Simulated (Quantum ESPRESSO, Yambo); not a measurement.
# A GW chain in Yambo: ZrSeS (2H monolayer (Janus)), part 2 of 3

How does a plane-wave GW calculation on ZrSeS (2H monolayer (Janus)) run from the first input to the gap?

Quantum ESPRESSO 7.5 and Yambo 5.3.0; PBE and many-body steps on it, plane waves. Known limits of the many-body steps: not at the basis limit; no spin-orbit coupling.

So far. Step 2 (Ground state): The gap is indirect, with the least direct gap 0.27 eV higher. Step 3 (Bands along the symmetry lines): The gap is 0.897 eV, −0.030 eV from the run before at this level.

## Step 4: Empty states on the mesh, 6×6×1 mesh, 265 bands

Level of this step: DFT, PBE, plane waves, norm-conserving pseudopotentials (Quantum ESPRESSO).

The sums over transitions need many empty states on a uniform mesh; this step solves for them.

Contents of pw.in:

```
&control
  calculation = 'nscf'
  prefix = 'x'
  outdir = 'o'
  pseudo_dir = 'pseudo'
/
&system
  ibrav = 0
  nat = 3
  ntyp = 3
  ecutwfc = 104.0
  nbnd = 265
  force_symmorphic = .true.
/
&electrons
  conv_thr = 1e-9
  electron_maxstep = 80
  diago_full_acc = .true.
  diago_thr_init = 5e-6
/
ATOMIC_SPECIES
  Zr 91.224 Zr.upf
  S 32.06 S.upf
  Se 78.971 Se.upf
CELL_PARAMETERS angstrom
  3.6404421452 0.0000000002 0.0000000000
  -1.8202210728 3.1527153787 0.0000000000
  0.0000000000 0.0000000000 16.0000000000
ATOMIC_POSITIONS crystal
  Zr 0.3333333333 0.6666666667 0.5052584929
  S 0.6666666667 0.3333333333 0.5990796922
  Se 0.6666666667 0.3333333333 0.3956618148
K_POINTS automatic
  6 6 1 0 0 0
```

On the command line:

```
> OMP_NUM_THREADS=1 mpirun -n 4 pw.x -nk 4 -in pw.in > pw.out
```

Log:

```text
[banner, memory and clock lines left out]
Program PWSCF v.7.5 starts

     Atomic positions and unit cell read from directory:
     o/x.save/

     Message from routine setup:
     using ibrav=0 with symmetry is DISCOURAGED, use correct ibrav instead

     G-vector sticks info

     bravais-lattice index     =            0
     lattice parameter (alat)  =       6.8794  a.u.
     unit-cell volume          =    1239.2402 (a.u.)^3
     number of atoms/cell      =            3
     number of atomic types    =            3
     number of electrons       =        42.00
     number of Kohn-Sham states=          265
     kinetic-energy cutoff     =     104.0000  Ry
     charge density cutoff     =     416.0000  Ry
     Exchange-correlation= PBE
                           (   1   4   3   4   0   0   0)

     celldm(1)=   6.879439  celldm(2)=   0.000000  celldm(3)=   0.000000
     celldm(4)=   0.000000  celldm(5)=   0.000000  celldm(6)=   0.000000

     crystal axes: (cart. coord. in units of alat)
               a(1) = (   1.000000   0.000000   0.000000 )
               a(2) = (  -0.500000   0.866025   0.000000 )
               a(3) = (   0.000000   0.000000   4.395071 )

     reciprocal axes: (cart. coord. in units 2 pi/alat)
               b(1) = (  1.000000  0.577350 -0.000000 )
               b(2) = ( -0.000000  1.154701  0.000000 )
               b(3) = (  0.000000 -0.000000  0.227528 )
     Pseudo is Norm-conserving + core correction, Zval = 12.0
     Generated using ONCVPSP code by D. R. Hamann
     Using radial grid of 1622 points,  6 beta functions with:
     Pseudo is Norm-conserving + core correction, Zval =  6.0
     Generated using ONCVPSP code by D. R. Hamann
     Using radial grid of 1146 points,  6 beta functions with:
     Pseudo is Norm-conserving + core correction, Zval = 24.0
     Generated using ONCVPSP code by D. R. Hamann
     Using radial grid of 1214 points,  6 beta functions with:
     Zr               12.00    91.22400     Zr( 1.00)
     S                 6.00    32.06000     S ( 1.00)
     Se               24.00    78.97100     Se( 1.00)

      6 Sym. Ops. (no inversion) found

   Cartesian axes

     site n.     atom                  positions (alat units)
         1        Zr     tau(   1) = (  -0.0000000   0.5773503   2.2206467  )
         2        S      tau(   2) = (   0.5000000   0.2886751   2.6329975  )
         3        Se     tau(   3) = (   0.5000000   0.2886751   1.7389616  )

     number of k points=     7
                       cart. coord. in units 2pi/alat
        k(    1) = (   0.0000000   0.0000000   0.0000000), wk =   0.0555556
        k(    2) = (  -0.0000000   0.1924501   0.0000000), wk =   0.3333333
        k(    3) = (  -0.0000000   0.3849002   0.0000000), wk =   0.3333333
        k(    4) = (   0.0000000  -0.5773503   0.0000000), wk =   0.1666667
        k(    5) = (   0.1666667   0.2886751   0.0000000), wk =   0.3333333
        k(    6) = (   0.1666667   0.4811252   0.0000000), wk =   0.6666667
        k(    7) = (   0.3333333   0.5773503   0.0000000), wk =   0.1111111

     Dense  grid:   177797 G-vectors     FFT dimensions: (  45,  45, 200)

     The potential is recalculated from file :
     o/x.save/charge-density

     Starting wfcs are   27 randomized atomic wfcs +  238 random wfcs

     Band Structure Calculation

     End of band structure calculation

          k = 0.0000 0.0000 0.0000 ( 22263 PWs)   bands (ev):

  -207.1799-146.6748-146.6748-146.6304 -49.4642 -46.8609 -46.8609 -46.8221
   -46.8221 -46.8076 -27.4633 -27.4114 -27.4114 -13.1680 -12.1273  -4.5529
    -2.5017  -2.5017  -1.1787  -0.9707  -0.9707   1.4835   2.8412   2.8412
     3.0296   3.0296   3.8148   4.9788   5.3925   6.5387   6.9072   8.6590
[...]
[... 22 further rows ...]
[...]
67.3451

          k =-0.0000 0.1925 0.0000 ( 22125 PWs)   bands (ev):

  -207.1799-146.6748-146.6748-146.6304 -49.4593 -46.8608 -46.8606 -46.8221
[...]
[... 22 further rows ...]
[...]
67.8697

          k =-0.0000 0.3849 0.0000 ( 22170 PWs)   bands (ev):

  -207.1799-146.6748-146.6748-146.6304 -49.4494 -46.8607 -46.8601 -46.8222
[...]
24.9540  25.3350  25.7039  25.9492  26.3444  26.4157  26.6197  26.6814
     [... 22 further rows ...]
    67.3671  67.4952  67.8202  67.8294  68.0266  68.1055  68.3875  68.5571
    68.5579

          k = 0.0000-0.5774 0.0000 ( 22208 PWs)   bands (ev):

     [... further k-points ...]

     highest occupied, lowest unoccupied level (ev):    -0.8563    0.1453

     XML data file, pseudopotentials, collected wavefunctions
```

Wall time 2 min (4 MPI ranks of Arm Neoverse V2, shared host); peak memory 2.3 GiB; 8 min of CPU time.

Numbers from this step:

* gap: 1.002 eV
* k of the valence top: 0.1667, 0.1667, 0
* k of the conduction bottom: 0, 0.3333, 0
* least direct gap: 1.180 eV
* k points computed: 7
* lowest point of the top converged band, above the valence top: 68.2014 eV

On this mesh the gap is 1.002 eV. The earlier step found 0.928 eV, so this mesh misses an edge.

## Step 5: Conversion and set-up

This step: Yambo 5.3.0; conversion and set-up on PBE, plane waves, norm-conserving pseudopotentials.

The states are converted to the many-body program's format and the q mesh is built.

On the command line:

```
> (cd o/x.save; p2y > p2y.log; mv SAVE ../..); yambo > setup.log
```

Log:

```text
 Yambo, version 5.3.0

 [02] CORE Variables Setup
 =========================

  [02.01] Unit cells
  ==================

  Cell kind             :  HCP
  Atoms in the cell     :  Zr  S  Se
  number of Zr atoms    :  1
  number of S  atoms    :  1
  number of Se atoms    :  1

  List of atomic masses
  Mass of Zr    :  91.22400
  Mass of S     :  32.06000
  Mass of Se    :  78.97100

  List of atomic coordinates    : [cc]
  Zr1       : -0.59594E-09   3.9718       15.277      order 1
  S1       :   3.43972   1.98592  18.11354  order 2
  Se1       :   3.43972   1.98592  11.96308  order 3

  Alat factors          :   6.87944   5.95777  30.23562 [a.u.]
  Direct lattice volume :   1239.24    [a.u.]
  Direct lattice vectors:  A[ 1 ]  A[ 2 ]  A[ 3 ]
   A[ 1 ]:   1.0000      0.63437E-10   0.0000      [iru]
    6.8794      0.37795E-09   0.0000      [cc]
   A[ 2 ]: -0.500000  1.000000  0.000000  [iru]
  -3.439719  5.957769  0.000000  [cc]
   A[ 3 ]:  0.000000  0.000000  1.000000  [iru]
    0.00000   0.00000  30.23562  [cc]

  Recip. lattice volume :  0.200163 [a.u.]
  Recip. lattice vectors:  B[ 1 ]  B[ 2 ]  B[ 3 ]
   B[ 1 ]:  1.000000  0.500000  0.000000  [iku]
   0.913328  0.527310 -0.000000  [cc]
   B[ 2 ]: -0.63437E-10   1.0000       0.0000      [iku]
  -0.57939E-10   1.0546       0.0000      [cc]
   B[ 3 ]:  0.000000  0.000000  1.000000  [iku]
   0.000000 -0.000000  0.207807  [cc]

  [02.02] Symmetries
  ==================

  Inversion symmetry    : yes
  Spatial inversion     : no
  Inversion index       :   7
  K-space Time-reversal : yes
  Magnetic symmetries   : no
  Time-reversal derived K-space symmetries:   7  12
  Group table correct   : yes
  Symmetries units      :  [cc]

   [S  1]:   1.0000     -0.29439E-26   0.0000     -0.61241E-16   1.0000       0.0000       0.0000       0.0000       1.0000
   [S  2]: -0.500000  0.866025  0.000000 -0.866025 -0.500000  0.000000  0.000000  0.000000  1.000000
   [S  3]: -0.500000 -0.866025  0.000000  0.866025 -0.500000  0.000000  0.000000  0.000000  1.000000
   [S  4]:  -1.0000     -0.10988E-09   0.0000     -0.12687E-09   1.0000       0.0000       0.0000       0.0000       1.0000
   [S  5]:  0.500000  0.866025  0.000000  0.866025 -0.500000  0.000000  0.000000  0.000000  1.000000
   [S  6]:  0.500000 -0.866025  0.000000 -0.866025 -0.500000  0.000000  0.000000  0.000000  1.000000
   [S* 7]:  -1.0000      0.29439E-26  -0.0000      0.61241E-16  -1.0000      -0.0000      -0.0000      -0.0000      -1.0000
   [S* 8]:  0.500000 -0.866025 -0.000000  0.866025  0.500000 -0.000000 -0.000000 -0.000000 -1.000000
   [S* 9]:  0.500000  0.866025 -0.000000 -0.866025  0.500000 -0.000000 -0.000000 -0.000000 -1.000000
   [S*10]:   1.0000      0.10988E-09  -0.0000      0.12687E-09  -1.0000      -0.0000      -0.0000      -0.0000      -1.0000
   [S*11]: -0.500000 -0.866025 -0.000000 -0.866025  0.500000 -0.000000 -0.000000 -0.000000 -1.000000
[...]
K/Q-points units:
  rlu = crystal or reduced units; cc = cartesian coordinates; iku = interal k-units

  K [1]          [rlu]:  0.000000  0.000000  0.000000
         WF components:  22263
  K [2]          [rlu]: -0.98922E-26  0.16667       0.0000
         WF components:  22125
  K [3]          [rlu]: -0.18147E-27  0.33333       0.0000
         WF components:  22170
  K [4]          [rlu]:  0.14812E-25 -0.50000       0.0000
         WF components:  22208
  K [5]          [rlu]:  0.166667  0.166667  0.000000
         WF components:  22181
  K [6]          [rlu]:  0.166667  0.333333  0.000000
         WF components:  22196
  K [7]          [rlu]:  0.333333  0.333333  0.000000
         WF components:  22215

  [02.05] Energies & Occupations
  ==============================

  [X] === General ===
  [X] Electronic Temperature                        :  0.000000  0.000000 [eV K]
  [X] Bosonic    Temperature                        :  0.000000  0.000000 [eV K]
  [X] Finite Temperature mode                       : no
  [X] El. density                                   :  0.22871E+24 [cm-3]
  [X] Fermi Level                                   : -0.856256 [eV]

  [X] === Gaps and Widths ===
  [X] Conduction Band Min                           :  1.001557 [eV]
  [X] Valence Band Max                              :  0.000000 [eV]
  [X] Filled Bands                                  :  21
  [X] Empty Bands                                   :   22  265
  [X] Direct Gap                                    :  1.179568 [eV]
  [X] Direct Gap localized at k                     :   5
  [X] Indirect Gap                                  :  1.001557 [eV]
  [X] Indirect Gap between kpts                     :   5   3
  [X] Last valence band width                       :  0.505533 [eV]
  [X] 1st conduction band width                     :  1.338246 [eV]

  E @ K [1]:  [eV]
  -206.3236 -145.8185 -145.8185 -145.7741  -48.6079  -46.0047  -46.0047  -45.9658
[...]
occ @ K [1]
[...]
E @ K [2]:  [eV]
[...]
occ @ K [2]
[...]
E @ K [3]:  [eV]
[...]
occ @ K [3]
[...]
E @ K [4]:  [eV]
[...]
occ @ K [4]
[...]
E @ K [5]:  [eV]
[...]
occ @ K [5]
[...]
E @ K [6]:  [eV]
[...]
occ @ K [6]
[...]
E @ K [7]:  [eV]
[...]
occ @ K [7]
[...]
0.000000  0.000000  0.000000  0.000000  0.000000  0.000000  0.000000  0.000000
   0.000000  0.000000  0.000000  0.000000  0.000000  0.000000  0.000000  0.000000

 [03] Transferred momenta grid and indexing
 ==========================================

 IBZ Q-points                                      :   7
 BZ  Q-points                                      :   36

 K/Q-points units:
 rlu = crystal or reduced units; cc = cartesian coordinates; iku = interal k-units

 Q [1]          [rlu]:  0.000000  0.000000  0.000000
 Q [2]          [rlu]: -0.11786E-16  0.16667       0.0000
 Q [3]          [rlu]: -0.23571E-16  0.33333       0.0000
 Q [4]          [rlu]:  0.35357E-16 -0.50000       0.0000
 Q [5]          [rlu]:  0.166667  0.166667  0.000000
 Q [6]          [rlu]:  0.166667  0.333333  0.000000
 Q [7]          [rlu]:  0.333333  0.333333  0.000000

  [03.01] X indexes
  =================

   [03.01.01] Sigma indexes
   ========================

 [06] Game Over & Game summary
```

[end of part 2 of 3]

[Paths, hosts, dates, memory and timing lines, banners, echoed tables and standing remarks are left out of the program output.]

[Logs are printed without paths, hosts, clocks, repeated set-up lines and the standing remarks that a program may print on its own settings, such as how far it seeks lower states.]

[Runs of the session that timed out or met a known fault of the program may be left out.]

[Hosts, paths, dates, database ids (printed as entryN), source tags and the programs' standing remarks are cut or masked in the printed files.]
